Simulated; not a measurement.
# Lattice dynamics of TiSi (model cell, started as CsCl type), part 2 of 3

Aim: the vibrations of TiSi (model cell, started as CsCl type), their spectra, and whether the structure is stable.

DFT PBEsol, scalar-relativistic, plane waves, PAW.

So far: The starting structure; Relaxation. The relaxed cell has a = 3.079 Å (conventional setting).

The structure was built from a prototype and need not be the compound's stable phase.

## 3. Tight relaxation

Phonons need a cell at rest on their own settings, so the relaxation is repeated with tight tolerances on forces and stress on the k mesh and occupations of the first response run.

File input.yaml:

```yaml
crystal:
  lattice:
    - [3.0788083197, 0.0, 0.0]
    - [0.0, 3.0788083197, 0.0]
    - [0.0, 0.0, 3.0788083197]
  atoms:
    - { symbol: Ti, position: [0.0, 0.0, 0.0] }
    - { symbol: Si, position: [0.5, 0.5, 0.5] }
kpoints:
  mp_grid: { grid: [12, 12, 12] }
hamiltonian:
  xc: pbesol
scf:
  occupations: { method: methfessel_paxton, width: 0.15 }
output:
  forces: true
  stress: true
  eigenvalues: true
  write_density: true
  write_potential: true
  elf: true
  volumetric_format: npy
relax:
  adjacent_minimum: "off"
  f_tol: 0.001
  max_steps: 60
  cell: { stress_tol: 0.01 }
```

The run is started by

```bash
$ dft run input.yaml --threads 4 --pin off --max-ram 7168MiB --backend cpu --events-out ev --progress --plain --runs-dir out
```

Numbers of over 12 decimals in the logs are rounded to 6 here.

Log:

```text
[...]
Crystal: 2 atoms, lattice volume = 29.184 Å³
Basis set: ecut = 420 eV, 587 PW (Γ), exchange–correlation on 48×48×48 points (8 copies of the dense FFT grid, shifted against one another)
Bands: 12, of which v1, the nominal top of the filled ones, is band 8 counted from 1 (7 counted from 0)
Symmetry: 48 space group operations
[...]
k-points: 84 of 1728
[...]
k-point 83: bands = [... 4 lower, 8.8864, 8.8864, 8.8864, 9.8629, 16.2695, 16.2695, 16.2695, 16.6097]
--- Relaxed structure (2 steps of the walk, 2 accepted, 1 SCFs on fresh bases) ---
[...]
cell:  # Å, volume = 29.1767 Å³
    - [3.078545, 0, 0.0]
    - [0, 3.078545, 0.0]
    - [0.0, 0, 3.078545]
  atoms:
    - { symbol: Ti, position: [0, 0, 0] }
    - { symbol: Si, position: [0.5, 0.5, 0.5] }
[key lines of the parts left out:]
SCF converged after 4 iterations
Free energy (F): -3096.093572 eV
Fermi energy:    13.264894 eV
P = ⅓ Tr σ = 0.0058 GPa (0.058 kbar)
```

It took 1.6 s on 4 threads of Arm Neoverse V2, shared host; peak memory 0.34 GiB; 5.2 s of CPU time.

Little changed from the start: no atom moved by 0.005 Å and no cell edge by 0.1 %.

This step gave:

```yaml
pressure: 0.005846 GPa
```

Electrostatic potential energy in the ac plane at fractional y = 0.000, with atoms of Ti within 0.2 Å of it. With pseudopotentials it is smooth inside the atoms' cores, unlike the true potential.

Values in eV, 16 rows by 16 columns:
```
-25 -25 -24 -20 -10   3  10  13  14  13  10   3 -10 -20 -24 -25
-25 -24 -22 -16  -6   6  11  13  14  13  11   6  -6 -16 -22 -24
-21 -20 -16  -9   1   9  12  14  14  14  12   9   1  -9 -16 -20
-12 -10  -6   1   7  11  13  14  14  14  13  11   7   1  -6 -10
  2   3   6   9  11  13  14  14  15  14  14  13  11   9   6   3
 10  10  11  12  13  14  14  15  15  15  14  14  13  12  11  10
 12  13  13  14  14  14  15  15  15  15  15  14  14  14  13  13
 14  14  14  14  14  15  15  15  15  15  15  15  14  14  14  14
 12  13  13  14  14  14  15  15  15  15  15  14  14  14  13  13
 10  10  11  12  13  14  14  15  15  15  14  14  13  12  11  10
  2   3   6   9  11  13  14  14  15  14  14  13  11   9   6   3
-12 -10  -6   1   7  11  13  14  14  14  13  11   7   1  -6 -10
-21 -20 -16  -9   1   9  12  14  14  14  12   9   1  -9 -16 -20
-25 -24 -22 -16  -6   6  11  13  14  13  11   6  -6 -16 -22 -24
-25 -25 -24 -20 -10   3  10  13  14  13  10   3 -10 -20 -24 -25
-25 -25 -25 -21 -12   2  10  12  14  12  10   2 -12 -21 -25 -25
```
Columns run along a (3.1 Å; values clipped at the 3rd and 97th percentile), rows up along c (3.1 Å). Atoms in or near the plane, at fractional coordinates: Ti at (0.00, 0.00).

ELF in the ac plane at fractional y = 0.000, with atoms of Ti within 0.2 Å of it. It is the smooth field of the valence electrons, not physical close to the nuclei.

Ten even steps from '_' (0.00) to '@' (0.69):
```
..--##@@**::::==++==::::**@@##--
**##@@%%==::::==++==::::==%%@@##
@@@@%%++::..::==++==::..::++%%@@
##**==::..::--++++++--::..::==**
--::::..::--==++**++==--::..::::
::::::::--==++******++==--::::::
========++++**********++++======
++++++++++**************++++++++
========++++**********++++======
::::::::--==++******++==--::::::
--::::..::--==++**++==--::..::::
##**==::..::--++++++--::..::==**
@@@@%%++::..::==++==::..::++%%@@
**##@@%%==::::==++==::::==%%@@##
..--##@@**::::==++==::::**@@##--
__..**@@##--::==++==::--##@@**..
```
Columns run along a (3.1 Å), rows up along c (3.1 Å). Atoms in or near the plane, at fractional coordinates: Ti at (0.00, 0.00).

Valence density in the ac plane at fractional y = 0.000, with atoms of Ti within 0.2 Å of it. It is the smooth field of the valence electrons, not physical close to the nuclei.

Ten even steps from '_' (0 e/Å³) to '@' (10 e/Å³):
```
@@%%**--__________________--**%%
##**==..__________________..==**
----..______________________..--
..______________________________
________________________________
________________________________
________________________________
________________________________
________________________________
________________________________
________________________________
..______________________________
----..______________________..--
##**==..__________________..==**
@@%%**--__________________--**%%
@@@@##--..______________..--##@@
```
Columns run along a (3.1 Å), rows up along c (3.1 Å). Atoms in or near the plane, at fractional coordinates: Ti at (0.00, 0.00).

The forces vanish by symmetry and the pressure is 0.006 GPa, within the tolerances set. The cell now holds 14.59 Å³/atom.

## 4. Response at finite wavevector

Stability and thermal properties need the whole zone. Linear response on a 4×4×4 q mesh gives force constants as far as a supercell of that size would.

File input.yaml:

```yaml
crystal:
  lattice:
    - [3.0785452698, 0.0, 0.0]
    - [0.0, 3.0785452698, 0.0]
    - [0.0, 0.0, 3.0785452698]
  atoms:
    - { symbol: Ti, position: [0.0, 0.0, 0.0] }
    - { symbol: Si, position: [0.5, 0.5, 0.5] }
kpoints:
  mp_grid: { grid: [12, 12, 12] }
hamiltonian:
  xc: pbesol
scf:
  occupations: { method: methfessel_paxton, width: 0.15 }
output:
  eigenvalues: true
phonons:
  method: dfpt
  qmesh: [4, 4, 4]
  temperatures: { t_max: 1000, t_step: 50 }
  qpath:
    path:
      - [[0.0, 0.0, 0.0], [0.0, 0.5, 0.0], [0.5, 0.5, 0.0], [0.0, 0.0, 0.0], [0.5, 0.5, 0.5], [0.0, 0.5, 0.0]]
      - [[0.5, 0.5, 0.5], [0.5, 0.5, 0.0]]
    npoints: 10
```

Log:

```text
[...]
Crystal: 2 atoms, lattice volume = 29.177 Å³
Basis set: ecut = 420 eV, 587 PW (Γ), exchange–correlation on 48×48×48 points (8 copies of the dense FFT grid, shifted against one another)
Bands: 12, of which v1, the nominal top of the filled ones, is band 8 counted from 1 (7 counted from 0)
Symmetry: 48 space group operations
k-points: 84 of 1728
[...]
SCF iter   1: F=—  HF=-3096.096648 eV  |F-HF|=—  |Δ(HF+E_count)|=         —  Δρ=5.16e-3  dr2=1.29e-2  ethr=1.77e-3  ⟨swp⟩=5.0  Hψ=5329  notcnv=0
[...]
SCF iter   7: F=-3096.093572 eV  HF=-3096.093572 eV  |F-HF|=9.09e-13  |Δ(HF+E_count)|=  5.32e-11  S|Δr|=    0.00e0  Δρ=5.66e-8  dr2=6.68e-13  ethr=1.00e-12  ⟨swp⟩=3.9  Hψ=4266  notcnv=0
SCF 1 converged in 7 iterations: F = -3096.093572 eV  dr2 = 6.68e-13
[...]
SCF iter   1: F=—  HF=-3096.093572 eV  |F-HF|=—  |Δ(HF+E_count)|=         —  Δρ=6.35e-8  dr2=3.84e-13  ethr=6.88e-9  ⟨swp⟩=3.0  Hψ=8410  notcnv=0
eigensolver tolerance schedule: the retry pair's looser diagonalisation over-reported the residual by 2867937.90 of it (diagonalisation noise at an unbounded share of the residual, at the tolerance the schedule requests for it); recorded, not acted on — ethr = c·dr2/N_el stays at c = 1.0e-1
[...]
SCF iter   2: F=-3096.093572 eV  HF=-3096.093572 eV  |F-HF|=1.36e-12  |Δ(HF+E_count)|=  9.81e-10  S|Δr|=    0.00e0  Δρ=5.56e-8  dr2=1.16e-12  ethr=1.00e-12  ⟨swp⟩=4.2  Hψ=3676  notcnv=0
SCF 2 converged in 2 iterations: F = -3096.093572 eV  dr2 = 1.16e-12
phonons: the bands overlap, so this run is a metal and interpolates without the dipole-dipole term. If the crystal is really an insulator or semiconductor, its LO-TO splitting is missing
NSCF: frozen V_eff on 84 k-points
[...]
DFPT response loops at q = (0, 0, 0) (fractional): preconditioner auto → Kerker (q_TF=auto, 2.468 Å⁻¹) (partly filled bands, converged f_vac=0.000); β = 1.00, the filter's whole step (`scf.mixing.beta` (0.50) is not read by the response loops under this deck's `scf.mixing.preconditioner`; to damp them name `kerker` or `kerker_dos`, under which they read `scf.mixing.beta`, and type it under 1.00, their step now; both keys bind the ground state too); Broyden in place of MSR1
[...]
SCF converged after 7 iterations
[...]
Free energy (F): -3096.093572 eV
[...]
Internal energy: -3096.093027 eV  (E = F + TS)
E sigma→0 (E₀):  -3096.093436 eV
Entropy (-TS):   -0.000545 eV (-0.273 meV/atom)
Fermi energy:    13.264895 eV
[...]
--- Band table (eV; the first three rows and the last of 84) ---
  k-point 0: bands = [... 4 lower, 1.8219, 11.6352, 11.6352, 15.3784, 15.3784, 15.3784, 15.8607, 15.8607]
  k-point 1: bands = [... 4 lower, 1.9355, 11.4739, 11.6951, 14.8276, 14.8276, 15.3964, 15.6207, 16.4861]
  k-point 2: bands = [... 4 lower, 2.2703, 10.8903, 11.8669, 14.1820, 14.1820, 15.3517, 15.4461, 17.3627]
  k-point 83: bands = [... 4 lower, 8.8864, 8.8864, 8.8864, 9.8629, 16.2695, 16.2695, 16.2695, 16.6097]
--- Phonons (Γ-DFPT): 2 representative perturbations + reference (Σ response iterations 6) ---
  ASR residual: 8.262e-6 → 0.000e0 eV/Å²; symmetrization residual: 1.590e-6 eV/Å²
  ASR residual per site (eV/Å²): 8.26e-6 3.03e-6
  Γ frequencies (cm⁻¹): 0.00 0.00 0.00 275.55 275.55 275.55
--- Phonons (arbitrary-q DFPT): 10 irreducible q on the 4×4×4 mesh ---
  q = [0.0000, 0.0000, 0.0000] (star 1, of the zone-centre solve; hermiticity 6.44e-7, symmetrization 4.24e-12): -0.00 -0.00 0.00 275.55 275.55 275.55
  q = [0.0000, 0.0000, 0.2500] (star 6, 4 solved perturbations in 1848 linear systems a pass and spin channel, the states on 588 of 1728 k-point pairs; hermiticity 9.69e-7, symmetrization 3.17e-12): -119.40 -119.40 -107.96 261.22 261.22 279.04
[...]
q = [0.0000, 0.2500, -0.5000] (star 12, 6 solved perturbations on 588 of 1728 k-point pairs; hermiticity 2.73e-7, symmetrization 9.99e-15): -140.37 -94.76 107.84 203.60 266.76 271.35
[...]
sum rule: each row above includes the acoustic sum rule's correction from the zone centre's row sums; it moved no ω² by more than (0.22 cm⁻¹)²
  mesh force constants: q→R imaginary residual 8.76e-18; ASR residual 8.262e-6 → 0.000e0 eV/Å²; symmetrization residual 1.998e-15 eV/Å²
  interpolated dispersion: 62 rows × 6 modes
  density of states and harmonic sums: on the 20×20×20 q-mesh, interpolated from the force constants of a 4×4×4 supercell (no non-analytic term)
  largest difference from the sums on the solved wave vectors: F 4.00e-2 eV, S 5.10e-5 and C_V 1.37e-5 eV/K
  zero-point energy: 0.052374 eV/cell   skipped modes (ω ≤ 0): 559, of them read as no rigid motion or as one in doubt: 556 (1.950e0 modes/cell left out, lowest -193.58 cm⁻¹)   left out of the sums: 3.25e-1 of the cell's modes: C_V's classical limit lies that fraction below 3 k_B per atom; for a crystal, a wire or a layer, F and S can be off by more, and a phonons.interpolated_qmesh denser along its periods is the remedy for the sampling
```

Elapsed: 2 min, on 4 threads; peak memory 1.2 GiB.

In the SCF lines HF is the Harris–Foulkes energy and dr2 the Hartree energy of the density residual, in eV; the loop may stop once dr2 is under the threshold and the program's other checks hold. Hψ counts applications of the Hamiltonian.

Numbers from this step:

- sum-rule residual before enforcement: 8.26e-6 eV/Å²
- lowest frequency on the path: -193.6 cm⁻¹
- point group: m-3m
- highest frequency on the path or at a solved wavevector: 304.8 cm⁻¹
- highest optical mode at the zone centre (no LO-TO term): 275.6 cm⁻¹
- lowest optical zone-centre mode: 275.6 cm⁻¹
- lowest mode on the q mesh (acoustic modes at Γ apart): -193.6 cm⁻¹

Frequencies (cm⁻¹) solved at each irreducible wavevector; negative means imaginary. Frequencies by wavevector, by row:

| q in reciprocal lattice units | star | mode 1 | mode 2 | mode 3 | mode 4 | mode 5 | mode 6 |
| --- | --- | --- | --- | --- | --- | --- | --- |
| 0 0 0 | 1 | 0 | 0 | 0 | 275.6 | 275.6 | 275.6 |
| 0 0 0.25 | 6 | -119.4 | -119.4 | -108 | 261.2 | 261.2 | 279 |
| 0 0 -0.5 | 3 | -114.3 | -114.3 | 167 | 181.8 | 188.5 | 188.5 |
| 0 0.25 0.25 | 12 | -193.6 | -56.3 | 148.6 | 182.6 | 253.7 | 301.2 |
| 0 0.25 -0.5 | 12 | -140.4 | -94.8 | 107.8 | 203.6 | 266.8 | 271.4 |
| 0 -0.5 -0.5 | 3 | -191.4 | -191.4 | 130.6 | 176 | 304.8 | 304.8 |
| 0.25 0.25 0.25 | 8 | -146 | -146 | 83.8 | 242.2 | 264.8 | 264.8 |
| 0.25 0.25 -0.5 | 12 | -127.2 | -111.7 | 128.7 | 175.9 | 265.8 | 274.1 |
| 0.25 -0.5 -0.5 | 6 | -110.2 | -110.2 | 158 | 173.7 | 256.5 | 256.5 |
| -0.5 -0.5 -0.5 | 1 | 80.9 | 80.9 | 80.9 | 164.6 | 164.6 | 164.6 |

Interpolated from a 4×4×4 q mesh. The phonon branches at the labelled points (cm⁻¹):

| point | branch 1 | branch 2 | branch 3 | branch 4 | branch 5 | branch 6 |
| --- | --- | --- | --- | --- | --- | --- |
| Γ | 0 | 0 | 0 | 276 | 276 | 276 |
| halfway | -119 | -119 | -108 | 261 | 261 | 279 |
| X | -114 | -114 | 167 | 182 | 188 | 188 |
| halfway | -140 | -95 | 108 | 204 | 267 | 271 |
| M | -191 | -191 | 131 | 176 | 305 | 305 |
| halfway | -194 | -56 | 149 | 183 | 254 | 301 |
| Γ | 0 | 0 | 0 | 276 | 276 | 276 |
| halfway | -146 | -146 | 84 | 242 | 265 | 265 |
| R | 81 | 81 | 81 | 165 | 165 | 165 |
| halfway | -127 | -112 | 129 | 176 | 266 | 274 |
| X | -114 | -114 | 167 | 182 | 188 | 188 |
| jump to R | 81 | 81 | 81 | 165 | 165 | 165 |
| halfway | -110 | -110 | 158 | 174 | 256 | 256 |
| M | -191 | -191 | 131 | 176 | 305 | 305 |

The phonon branches as a text plot (rows in cm⁻¹):

```
    294 |           *************   ***                       ***
    274 |*****      *         ******   ****        ***
    253 |   ***    *      *  * *    *    ***       *  *      *
    232 |     *   *        **           *  **     *    *    *
    211 |      * * *      *** *      **          *     **  *
    191 |      **** *** **   *         *    **  *    *****
    170 |       **     *               *     ***** **    ********
    149 |                    *                    **    *   ****
    128 |      *    ******           **          *  *      *    *
    108 |                 *   *                      * *
     87 |         **       **       *   *    ****     *   *
     66 |                  **  *            *   *         *
     45 |                          *         *
     24 |          *            *                *    *
      4 |                        **
    -17 |         *
    -38 |*                       *         *     *     *   *
    -59 | *   *              *   * *        *
    -79 |  *                  * *        **       *  *      *
   -100 |   **   *        *    *         ***       *    *    *
   -121 |   ** *****            *   *               *  ***
   -142 |     *     *    *              *            **
   -162 |           **         *     ***                      *
   -183 |             *********                                **
         Γ      X      M          Γ            R        X|R     M
```

Tetrahedra on a 20×20×20 mesh, mean over bins of 5 cm-1. Interpolated from a 4×4×4 q mesh. The phonon density of states by wavenumber; read off at these points:

```
wavenumber (cm⁻¹)  phonon density of states (1/cm⁻¹/cell)
             -192                                 0.00123
             -178                                  0.0185
             -172                                  0.0190
             -168                                  0.0178
             -152                                  0.0156
             -138                                  0.0159
             -122                                  0.0156
             -112                                  0.0148
              -98                                  0.0143
              -82                                 0.00903
              -72                                 0.00679
              -58                                 0.00494
              -42                                 0.00375
              -32                                 0.00325
              -18                                 0.00294
               -2                                 0.00285
               12                                  0.0027
               22                                 0.00259
               38                                 0.00283
               52                                 0.00286
               62                                   0.003
               78                                 0.00572
               92                                 0.00954
              102                                 0.00942
              118                                  0.0111
              132                                  0.0161
              148                                  0.0078
              158                                 0.00355
              172                                  0.0084
              188                                  0.0173
              198                                  0.0243
              212                                  0.0182
              228                                  0.0164
              238                                  0.0186
              252                                  0.0239
              268                                  0.0330
              272                                  0.0340
              282                                  0.0293
              292                                  0.0341
              308                                  1.0e-5
```

(Continued in part 3 of 3.)

[Logs are printed without paths, hosts, clocks, repeated set-up lines and the standing remarks that a program may print on its own settings, such as how far it seeks lower states.]

[Hosts, paths, dates, database ids (printed as entryN), source tags and the programs' standing remarks are cut or masked in the printed files.]
